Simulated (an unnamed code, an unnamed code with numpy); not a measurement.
# Band extrema and thermoelectric coefficients of GaP, part 2 of 2

How do electrons and holes move in GaP? Find the band edges, their curvature and the transport coefficients against doping.

unnamed code; DFT r2SCAN, scalar-relativistic, plane waves, PAW; PAW set soft_1.

So far, gap on the ground-state mesh (eV): step 2 (a first look on a coarse mesh) 1.91; step 3 (relaxing cell and atoms, k-mesh 8×8×8, smearing width 0.02 eV) 1.90. The relaxed cell has a = 5.452 Å (conventional setting).

## Step 6: Locating the extrema

An extremum need not lie on a mesh point. Small steps around each candidate give slope and curvature, and a Newton step moves towards the true extremum.

Contents of input.yaml:

```yaml
crystal:
  lattice:
    - [0.0, 2.7257815497, 2.7257815497]
    - [2.7257815497, 0.0, 2.7257815497]
    - [2.7257815497, 2.7257815497, 0.0]
  atoms:
    - { symbol: Ga, position: [0.0, 0.0, 0.0] }
    - { symbol: P, position: [0.25, 0.25, 0.25] }
kpoints:
  mp_grid: { grid: [8, 8, 8] }
hamiltonian:
  xc: r2scan
  pseudopotentials: { kind: paw, paw: { folder: soft_1 } }
scf:
  occupations: { method: gaussian, width: 0.01 }
  n_extra_bands: 8
output:
  eigenvalues: true
  eigenstates:
    kpoints:
      - [0.0, 0.444444444, 0.444444444]
      - [0.0, 0.468500706, 0.468500706]
      - [0.024056261, 0.444444444, 0.468500706]
      - [0.024056261, 0.468500706, 0.444444444]
      - [0.017010345, 0.46145479, 0.478465135]
      - [-0.017010345, 0.46145479, 0.444444444]
      - [0.017010345, 0.478465135, 0.46145479]
      - [-0.017010345, 0.444444444, 0.46145479]
      - [0.034020691, 0.46145479, 0.46145479]
      - [0.0, 0.427434099, 0.46145479]
      - [0.0, 0.420388183, 0.420388183]
      - [-0.024056261, 0.444444444, 0.420388183]
      - [-0.024056261, 0.420388183, 0.444444444]
      - [-0.017010345, 0.427434099, 0.410423754]
      - [0.017010345, 0.427434099, 0.444444444]
      - [-0.017010345, 0.410423754, 0.427434099]
      - [0.017010345, 0.444444444, 0.427434099]
      - [-0.034020691, 0.427434099, 0.427434099]
      - [0.0, 0.46145479, 0.427434099]
checkpoint:
  read: start.run
  write: ck
  compress: false
  write_wavefunctions: false
  write_every: 100000
```

The run is started by

```sh
$ dft run input.yaml --threads 4 --pin off --max-ram 16384MiB --backend cpu --events-out ev --progress --plain --runs-dir out
```

Numbers of over 12 decimals in the logs are rounded to 6 here.

Output:

```text
[...]
Crystal: 2 atoms, lattice volume = 40.504 Å³
Basis set: ecut = 500 eV, 965 PW (Γ), exchange–correlation on 120×120×120 points (64 copies of the dense FFT grid, shifted against one another)
Bands: 17, of which v1, the nominal top of the filled ones, is band 9 counted from 1 (8 counted from 0)
Symmetry: 24 space group operations
[...]
k-points: 29 of 512 (time reversal used)
[...]
SCF iter   3: F=-4550.489956 eV  HF=-4550.489956 eV  |F-HF|=7.79e-10  |Δ(HF+E_count)|=   1.43e-9  Δρ=2.06e-6  dr2=1.21e-9  dr2_τ=4.10e-11  ethr=2.51e-11  ⟨swp⟩=1.0  Hψ=1344  notcnv=0
SCF 1 converged in 3 iterations: F = -4550.489956 eV  dr2 = 1.21e-9
[...]
SCF converged after 3 iterations
Free energy (F): -4550.489956 eV
[...]
Internal energy: -4550.489956 eV  (E = F + TS)
E sigma→0 (E₀):  -4550.489956 eV
Fermi energy:    7.824960 eV
[...]
--- Band table (eV; the first three rows and the last of 29) ---
  k-point 0: bands = [... 5 lower, -6.1430, 6.8765, 6.8765, 6.8765, 9.2379, 11.0505, 11.0505, 11.0505, ... 4 higher]
  k-point 1: bands = [... 5 lower, -5.9293, 5.2533, 6.6376, 6.6376, 9.7679, 11.4165, 11.4165, 11.7344, ... 4 higher]
  k-point 2: bands = [... 5 lower, -5.3269, 2.9126, 6.1851, 6.1851, 9.4212, 11.9463, 11.9463, 13.7633, ... 4 higher]
  k-point 28: bands = [... 5 lower, -2.9545, 0.1454, 3.1676, 3.3376, 11.9095, 12.1705, 13.4195, 13.4591, ... 4 higher]
```

The job ended after 1.7 s (4 threads of Arm Neoverse V1, shared host; peak memory 0.4 GiB).

## Step 7: Search between mesh points

input.yaml, the sections that differ from step 6:

```yaml
output:
  eigenvalues: true
  eigenstates:
    kpoints:
      - [0.0, 0.425982477, 0.425982477]
      - [0.0, 0.434001231, 0.434001231]
      - [0.008018754, 0.425982477, 0.434001231]
      - [0.008018754, 0.434001231, 0.425982477]
      - [0.005670115, 0.431652592, 0.437322707]
      - [-0.005670115, 0.431652592, 0.425982477]
      - [0.005670115, 0.437322707, 0.431652592]
      - [-0.005670115, 0.425982477, 0.431652592]
      - [0.01134023, 0.431652592, 0.431652592]
      - [0.0, 0.420312362, 0.431652592]
      - [0.0, 0.417963723, 0.417963723]
      - [-0.008018754, 0.425982477, 0.417963723]
      - [-0.008018754, 0.417963723, 0.425982477]
      - [-0.005670115, 0.420312362, 0.414642247]
      - [0.005670115, 0.420312362, 0.425982477]
      - [-0.005670115, 0.414642247, 0.420312362]
      - [0.005670115, 0.425982477, 0.420312362]
      - [-0.01134023, 0.420312362, 0.420312362]
      - [0.0, 0.431652592, 0.420312362]
# crystal, kpoints, hamiltonian, scf, checkpoint: as in step 6
```

Output:

```text
[...]
Crystal: 2 atoms, lattice volume = 40.504 Å³
Basis set: ecut = 500 eV, 965 PW (Γ), exchange–correlation on 120×120×120 points (64 copies of the dense FFT grid, shifted against one another)
Bands: 17, of which v1, the nominal top of the filled ones, is band 9 counted from 1 (8 counted from 0)
Symmetry: 24 space group operations
[...]
k-points: 29 of 512 (time reversal used)
[...]
--- Band table (eV; the first three rows and the last of 29) ---
  k-point 0: bands = [... 5 lower, -6.1430, 6.8765, 6.8765, 6.8765, 9.2379, 11.0505, 11.0505, 11.0505, ... 4 higher]
  k-point 1: bands = [... 5 lower, -5.9293, 5.2533, 6.6376, 6.6376, 9.7679, 11.4165, 11.4165, 11.7344, ... 4 higher]
  k-point 2: bands = [... 5 lower, -5.3269, 2.9126, 6.1851, 6.1851, 9.4212, 11.9463, 11.9463, 13.7633, ... 4 higher]
  k-point 28: bands = [... 5 lower, -2.9545, 0.1454, 3.1676, 3.3376, 11.9095, 12.1705, 13.4195, 13.4591, ... 4 higher]
[key lines of the parts left out:]
SCF converged after 3 iterations
Free energy (F): -4550.489956 eV
Fermi energy:    7.824960 eV
```

It took 1.7 s on 4 threads; peak memory 0.39 GiB; 5.8 s of CPU time.

## Step 8: Curvature at the band edges

The curvature is taken from levels at small steps around each extremum, in 13 directions and at two step lengths.

input.yaml, the sections that differ from step 7:

```yaml
output:
  eigenvalues: true
  eigenstates:
    kpoints:
      - [0.0, 0.425262247, 0.425262247]
      - [0.0, 0.42873282, 0.42873282]
      - [0.003470573, 0.425262247, 0.42873282]
      - [0.003470573, 0.42873282, 0.425262247]
      - [0.002454066, 0.427716313, 0.430170378]
      - [-0.002454066, 0.427716313, 0.425262247]
      - [0.002454066, 0.430170378, 0.427716313]
      - [-0.002454066, 0.425262247, 0.427716313]
      [... 204 more points cut here ...]
# crystal, kpoints, hamiltonian, scf, checkpoint: as in step 7
```

Output:

```text
[...]
Crystal: 2 atoms, lattice volume = 40.504 Å³
Basis set: ecut = 500 eV, 965 PW (Γ), exchange–correlation on 120×120×120 points (64 copies of the dense FFT grid, shifted against one another)
Bands: 17, of which v1, the nominal top of the filled ones, is band 9 counted from 1 (8 counted from 0)
Symmetry: 24 space group operations
[...]
k-points: 29 of 512 (time reversal used)
[...]
SCF iter   3: F=-4550.489956 eV  HF=-4550.489956 eV  |F-HF|=7.79e-10  |Δ(HF+E_count)|=   1.43e-9  Δρ=2.06e-6  dr2=1.21e-9  dr2_τ=4.10e-11  ethr=2.51e-11  ⟨swp⟩=1.0  Hψ=1344  notcnv=0
SCF 1 converged in 3 iterations: F = -4550.489956 eV  dr2 = 1.21e-9
[...]
SCF converged after 3 iterations
Free energy (F): -4550.489956 eV
[...]
Internal energy: -4550.489956 eV  (E = F + TS)
E sigma→0 (E₀):  -4550.489956 eV
Fermi energy:    7.824960 eV
[...]
--- Band table (eV; the first three rows and the last of 29) ---
  k-point 0: bands = [... 5 lower, -6.1430, 6.8765, 6.8765, 6.8765, 9.2379, 11.0505, 11.0505, 11.0505, ... 4 higher]
  k-point 1: bands = [... 5 lower, -5.9293, 5.2533, 6.6376, 6.6376, 9.7679, 11.4165, 11.4165, 11.7344, ... 4 higher]
  k-point 2: bands = [... 5 lower, -5.3269, 2.9126, 6.1851, 6.1851, 9.4212, 11.9463, 11.9463, 13.7633, ... 4 higher]
  k-point 28: bands = [... 5 lower, -2.9545, 0.1454, 3.1676, 3.3376, 11.9095, 12.1705, 13.4195, 13.4591, ... 4 higher]
```

Wall time 5.2 s (4 threads); peak memory 0.42 GiB.

Numbers from this step:

* gap: 1.846 eV
* least direct gap at the extrema: 2.361 eV

Principal masses from central differences at 0.008 and 0.03 1/Å; none where several bands meet, where no mass tensor could be fitted or where the gap at the point is too small for a parabola. Band extrema:

| band | point | k1 | k2 | k3 | valleys in the zone | degeneracy | E - E_VBM (eV) | direct gap there (eV) | m1 (m_e) | m2 (m_e) | m3 (m_e) | DOS mass of one valley (m_e) | conductivity mass (m_e) | non-parabolicity (1/eV) |
| --- | --- | --- | --- | --- | --- | --- | --- | --- | --- | --- | --- | --- | --- | --- |
| conduction | Γ-X 0.85 | 0 | 0.4253 | 0.4253 | 6 | 1 | 1.846 | 4.549 | 0.225 | 0.225 | 1.03 | 0.374 | 0.305 | - |
| conduction | L | 0 | 0 | -0.5 | 4 | 1 | 2.043 | 3.213 | 0.139 | 0.139 | 1.7 | 0.321 | 0.201 | - |
| conduction | Γ | 0 | 0 | 0 | 1 | 1 | 2.361 | 2.361 | 0.132 | 0.132 | 0.132 | 0.132 | 0.132 | - |
| valence | Γ | 0 | 0 | 0 | 1 | 3 | 0 | 2.361 | - | - | - | - | - | - |

Cartesian directions of the cell. Directional masses, by row:

| band | point | branch from the edge | offset from the edge (eV) | m along 100 (m_e) | m along 010 (m_e) | m along 001 (m_e) | m along 110 (m_e) | m along 101 (m_e) | m along 011 (m_e) | m along 111 (m_e) |
| --- | --- | --- | --- | --- | --- | --- | --- | --- | --- | --- |
| conduction | Γ-X 0.85 | 1 | 0 | 1.03 | 0.225 | 0.225 | 0.369 | 0.369 | 0.226 | 0.305 |
| conduction | L | 1 | 0 | 0.201 | 0.201 | 0.201 | 0.357 | 0.139 | 0.139 | 0.155 |
| conduction | Γ | 1 | 0 | 0.132 | 0.132 | 0.132 | 0.132 | 0.132 | 0.132 | 0.132 |
| valence | Γ | 1 | 0 | 0.368 | 0.368 | 0.368 | 2.58 | 2.58 | 2.58 | 0.859 |
| valence | Γ | 2 | 0 | 0.368 | 0.368 | 0.368 | 0.368 | 0.368 | 0.368 | 0.859 |
| valence | Γ | 3 | 0 | 0.126 | 0.126 | 0.126 | 0.0972 | 0.0972 | 0.0972 | 0.0904 |

The band alignment (eV, zero at the valence-band maximum):

|  | energy (eV) |
| --- | --- |
| conduction Γ-X 0.85 | 1.85 |
| conduction L | 2.04 |
| conduction Γ | 2.36 |
| valence Γ | 0.00 |
| valence Γ | 0.00 |
| valence Γ | 0.00 |

The refined gap is 1.846 eV, 51 meV under the value on the ground-state mesh, which misses an extremum. The valence top is threefold here, which spin–orbit coupling would split.

## Step 9: Boltzmann transport at constant relaxation time

The bands are interpolated by star functions and summed on a fine mesh. With rigid bands and one relaxation time τ, the Seebeck coefficient is free of τ and the conductivities scale with it.

This step: DFT r2SCAN, scalar-relativistic, plane waves, PAW; PAW set soft_1 (unnamed code with numpy post-processing).

Numbers from this step:

```
hole density-of-states mass at 300 K     : 1.2 m_e, all valleys
electron density-of-states mass at 300 K : 1.24 m_e, all valleys; rough where light
gap used                                 : 1.846 eV
```

Rigid bands, constant relaxation time; rows that the mesh does not resolve are left out; x, y and z agree. Transport, by row, the first 40 of 48 rows:

| T (K) | doping (cm^-3, + holes) | mu - E_VBM (eV) | S x (uV/K) | sigma/tau x (1/(Ω m s)) | kappa_e/tau x (W/(m K s)) | S² sigma/tau x (W/(m K² s)) | R_H, B along z (cm³/C) | Lorenz number (1e-8 V²/K²) | conductivity mass (m_e) | minority/majority carriers | mean S with tau ~ 1/DOS (uV/K) |
| --- | --- | --- | --- | --- | --- | --- | --- | --- | --- | --- | --- |
| 300 | -1.00e21 | 2.09 | -57.8 | 6.76e19 | 5.04e14 | 2.26e11 | -0.00404 | 2.48 | 0.417 | 2.60e-37 | -26.1 |
| 300 | -3.00e20 | 1.962 | -82.9 | 2.17e19 | 1.49e14 | 1.49e11 | -0.0159 | 2.3 | 0.39 | 1.20e-34 | -47.4 |
| 300 | -1.00e20 | 1.895 | -145.9 | 7.92e18 | 4.69e13 | 1.69e11 | -0.0515 | 1.97 | 0.356 | 4.80e-33 | -106.7 |
| 300 | -3.00e19 | 1.849 | -237 | 2.47e18 | 1.35e13 | 1.39e11 | -0.175 | 1.83 | 0.343 | 9.50e-32 | -193.3 |
| 300 | -1.00e19 | 1.816 | -327.9 | 8.32e17 | 4.44e12 | 8.94e10 | -0.527 | 1.78 | 0.339 | 1.00e-30 | -282.5 |
| 300 | -3.00e18 | 1.783 | -430.3 | 2.51e17 | 1.33e12 | 4.64e10 | -1.76 | 1.76 | 0.337 | 1.20e-29 | -384.3 |
| 300 | -1.00e18 | 1.755 | -524.5 | 8.36e16 | 4.41e11 | 2.30e10 | -5.28 | 1.76 | 0.337 | 1.10e-28 | -478.4 |
| 300 | -1.00e17 | 1.695 | -722.8 | 8.37e15 | 4.41e10 | 4.37e9 | -52.8 | 1.75 | 0.337 | 1.10e-26 | -676.5 |
| 300 | 1.00e17 | 0.1498 | 745.7 | 6.69e15 | 4.04e10 | 3.72e9 | 66.5 | 2.02 | 0.421 | 1.10e-26 | 667.3 |
| 300 | 1.00e18 | 0.09 | 547.6 | 6.70e16 | 4.04e11 | 2.01e10 | 6.64 | 2.01 | 0.421 | 1.10e-28 | 469.4 |
| 300 | 3.00e18 | 0.0611 | 453.5 | 2.01e17 | 1.21e12 | 4.14e10 | 2.2 | 2.01 | 0.42 | 1.20e-29 | 375.8 |
| 300 | 1.00e19 | 0.0283 | 351.7 | 6.76e17 | 4.03e12 | 8.35e10 | 0.654 | 1.99 | 0.417 | 1.00e-30 | 276 |
| 300 | 3.00e19 | -0.0047 | 261.8 | 2.06e18 | 1.20e13 | 1.41e11 | 0.212 | 1.95 | 0.411 | 9.40e-32 | 193.1 |
| 300 | 1.00e20 | -0.0494 | 168.6 | 7.07e18 | 3.98e13 | 2.01e11 | 0.0595 | 1.88 | 0.399 | 5.00e-33 | 125.1 |
| 300 | 3.00e20 | -0.1125 | 89.1 | 2.13e19 | 1.30e14 | 1.69e11 | 0.0184 | 2.03 | 0.396 | 1.40e-34 | 70 |
| 300 | 1.00e21 | -0.254 | 39.5 | 6.39e19 | 4.59e14 | 1.00e11 | 0.0051 | 2.39 | 0.441 | 1.80e-37 | 20.4 |
| 600 | -1.00e21 | 2.076 | -107.2 | 6.92e19 | 1.00e15 | 7.95e11 | -0.00415 | 2.41 | 0.407 | 3.90e-19 | -56.5 |
| 600 | -3.00e20 | 1.94 | -162.1 | 2.13e19 | 3.02e14 | 5.59e11 | -0.0151 | 2.37 | 0.397 | 1.80e-17 | -102.1 |
| 600 | -1.00e20 | 1.856 | -237.3 | 7.38e18 | 9.72e13 | 4.16e11 | -0.048 | 2.19 | 0.382 | 2.80e-16 | -178.1 |
| 600 | -3.00e19 | 1.784 | -334 | 2.26e18 | 2.86e13 | 2.52e11 | -0.163 | 2.11 | 0.375 | 3.80e-15 | -274.8 |
| 600 | -1.00e19 | 1.724 | -426.6 | 7.56e17 | 9.46e12 | 1.38e11 | -0.493 | 2.09 | 0.373 | 3.60e-14 | -367.4 |
| 600 | -3.00e18 | 1.661 | -529.7 | 2.27e17 | 2.83e12 | 6.38e10 | -1.65 | 2.08 | 0.372 | 4.10e-13 | -470.4 |
| 600 | -1.00e18 | 1.603 | -624.1 | 7.58e16 | 9.43e11 | 2.95e10 | -4.94 | 2.07 | 0.372 | 3.70e-12 | -564.8 |
| 600 | -1.00e17 | 1.484 | -822.5 | 7.58e15 | 9.43e10 | 5.13e9 | -49.4 | 2.07 | 0.371 | 3.70e-10 | -763.2 |
| 600 | 1.00e17 | 0.3611 | 829.5 | 6.89e15 | 7.09e10 | 4.74e9 | 58.1 | 1.71 | 0.409 | 3.70e-10 | 776.9 |
| 600 | 1.00e18 | 0.2419 | 631.2 | 6.89e16 | 7.09e11 | 2.75e10 | 5.81 | 1.71 | 0.409 | 3.70e-12 | 578.7 |
| 600 | 3.00e18 | 0.1848 | 536.6 | 2.07e17 | 2.13e12 | 5.95e10 | 1.93 | 1.71 | 0.409 | 4.10e-13 | 484.4 |
| 600 | 1.00e19 | 0.1216 | 433.1 | 6.90e17 | 7.11e12 | 1.29e11 | 0.579 | 1.72 | 0.409 | 3.60e-14 | 381.8 |
| 600 | 3.00e19 | 0.0619 | 339.2 | 2.07e18 | 2.14e13 | 2.38e11 | 0.192 | 1.72 | 0.408 | 3.80e-15 | 290.4 |
| 600 | 1.00e20 | -0.0102 | 238.1 | 6.91e18 | 7.31e13 | 3.92e11 | 0.0563 | 1.76 | 0.408 | 2.80e-16 | 196 |
| 600 | 3.00e20 | -0.0942 | 150.9 | 2.05e19 | 2.33e14 | 4.67e11 | 0.0181 | 1.9 | 0.413 | 1.80e-17 | 117 |
| 600 | 1.00e21 | -0.245 | 78.5 | 6.33e19 | 8.45e14 | 3.90e11 | 0.00509 | 2.22 | 0.445 | 3.00e-19 | 47.4 |
| 900 | -1.00e21 | 2.054 | -148.4 | 7.04e19 | 1.46e15 | 1.55e12 | -0.00419 | 2.3 | 0.4 | 6.60e-13 | -88.1 |
| 900 | -3.00e20 | 1.901 | -222.6 | 2.12e19 | 4.47e14 | 1.05e12 | -0.0147 | 2.34 | 0.398 | 1.60e-11 | -151 |
| 900 | -1.00e20 | 1.796 | -305.3 | 7.19e18 | 1.49e14 | 6.70e11 | -0.0454 | 2.3 | 0.392 | 1.90e-10 | -232.4 |
| 900 | -3.00e19 | 1.695 | -404.5 | 2.17e18 | 4.45e13 | 3.56e11 | -0.153 | 2.28 | 0.389 | 2.30e-9 | -331.4 |
| 900 | -1.00e19 | 1.608 | -497.8 | 7.26e17 | 1.48e13 | 1.80e11 | -0.461 | 2.27 | 0.388 | 2.10e-8 | -424.7 |
| 900 | -3.00e18 | 1.514 | -601.1 | 2.18e17 | 4.44e12 | 7.88e10 | -1.54 | 2.27 | 0.388 | 2.40e-7 | -528 |
| 900 | -1.00e18 | 1.428 | -695.6 | 7.27e16 | 1.48e12 | 3.52e10 | -4.62 | 2.27 | 0.388 | 2.10e-6 | -622.5 |
| 900 | -1.00e17 | 1.249 | -893.5 | 7.27e15 | 1.56e11 | 5.81e9 | -46.2 | 2.39 | 0.388 | 2.10e-4 | -820.3 |

Mean of the diagonal. Seebeck coefficient against p-type doping:

| p-type doping (cm^-3) | 300 K (μV/K) | 600 K (μV/K) | 900 K (μV/K) |
| --- | --- | --- | --- |
| 1.0e17 | 746 | 830 | 877 |
| 1.0e18 | 548 | 631 | 679 |
| 3.0e18 | 454 | 537 | 585 |
| 1.0e19 | 352 | 433 | 481 |
| 3.0e19 | 262 | 339 | 387 |
| 1.0e20 | 169 | 238 | 285 |
| 3.0e20 | 89.1 | 151 | 196 |
| 1.0e21 | 39.5 | 78.5 | 113 |

Table of density of states by energy, zero at the valence-band maximum; read off at these points:

| energy (eV) | density of states (states/eV/cell) |
| --- | --- |
| -1.50 | 1.18 |
| -1.44 | 1.33 |
| -1.40 | 1.26 |
| -1.30 | 1.29 |
| -1.20 | 1.20 |
| -1.10 | 0.988 |
| -1.00 | 0.811 |
| -0.90 | 0.675 |
| -0.80 | 0.614 |
| -0.70 | 0.506 |
| -0.60 | 0.467 |
| -0.50 | 0.365 |
| -0.40 | 0.325 |
| -0.30 | 0.293 |
| -0.20 | 0.202 |
| -0.10 | 0.156 |
| 0.00 | 0.014 |
| 0.10 | 0 |
| 0.20 | 0 |
| 0.30 | 0 |
| 0.40 | 0 |
| 0.50 | 0 |
| 0.60 | 0 |
| 0.70 | 0 |
| 0.80 | 0 |
| 0.90 | 0 |
| 1.00 | 0 |
| 1.10 | 0 |
| 1.20 | 0 |
| 1.30 | 0 |
| 1.40 | 0 |
| 1.50 | 0 |
| 1.60 | 0 |
| 1.70 | 0 |
| 1.80 | 0 |
| 1.90 | 0.0930 |
| 2.00 | 0.169 |
| 2.10 | 0.301 |
| 2.20 | 0.445 |
| 2.30 | 0.502 |
| 2.40 | 0.666 |
| 2.50 | 0.682 |
| 2.60 | 0.798 |
| 2.70 | 0.934 |
| 2.80 | 1.16 |
| 2.90 | 1.31 |
| 3.00 | 1.48 |
| 3.10 | 1.74 |
| 3.12 | 1.88 |
| 3.20 | 1.75 |
| 3.30 | 1.77 |

Settings: bands on 18×18×18 points, 1247 star functions (5 a point), sums on 108×108×108; no shift of the gap.

The thermal density-of-states mass of electrons, 1.2 mₑ, agrees with 1.2 mₑ from the curvature and the valley count.

## Step 10: Results

```yaml
gap: 1.846 eV, indirect
valence_band_maximum: Γ
conduction_band_minimum: Γ–X at 0.85
electron_masses_m: 0.225, 0.225, 1.03
electron_valleys: 6
hole_masses_along_100_from_the_top_branch_down_m: 0.368, 0.368, 0.126
hole_masses_along_111_from_the_top_branch_down_m: 0.859, 0.859, 0.0904
seebeck_coefficient_at_300_k_n_type_1e19_cm_minus3_x_y_z: -328, -328, -328 µV/K
seebeck_coefficient_at_300_k_p_type_1e19_cm_minus3_x_y_z: 352, 352, 352 µV/K
```

GaP has an indirect gap of 1.85 eV at this level, from Γ to Γ–X at 0.85, with conductivity masses of 0.30 mₑ (from the curvature) for electrons and 0.42 mₑ (thermal average) for holes. The conduction valley is strongly anisotropic: its heaviest mass is 4.6 times its lightest. A second conduction valley lies only 0.197 eV higher and fills at high doping or temperature. The valence top is 3-fold degenerate, so holes have several branches whose masses depend on direction. Spin–orbit coupling, left out here, would split a branch off, which lowers the hole density of states and the p-type Seebeck coefficient. At 1e20 cm⁻³ and 300 K the power factor over τ is larger for holes, by a factor of 1.2; equal relaxation times are assumed, which favours heavy bands. Between 1e17 and 1e18 cm⁻³ the Seebeck coefficient of holes falls by 198 µV/K, the (k/e) ln 10 = 198 µV/K a decade of a non-degenerate gas. Semilocal functionals usually give gaps that are too small, and light masses that are too light along with them. Spin–orbit coupling is left out, which can shift and split bands of the heavier elements. The PAW files were made for PBE, whichever functional acts on the valence electrons.

[Launcher and loader lines and one remark on files are left out of these logs.]

[Logs are printed without paths, hosts, clocks, repeated set-up lines and the standing remarks that a program may print on its own settings, such as how far it seeks lower states.]

[Hosts, paths, dates, database ids (printed as entryN), source tags and the programs' standing remarks are cut or masked in the printed files.]
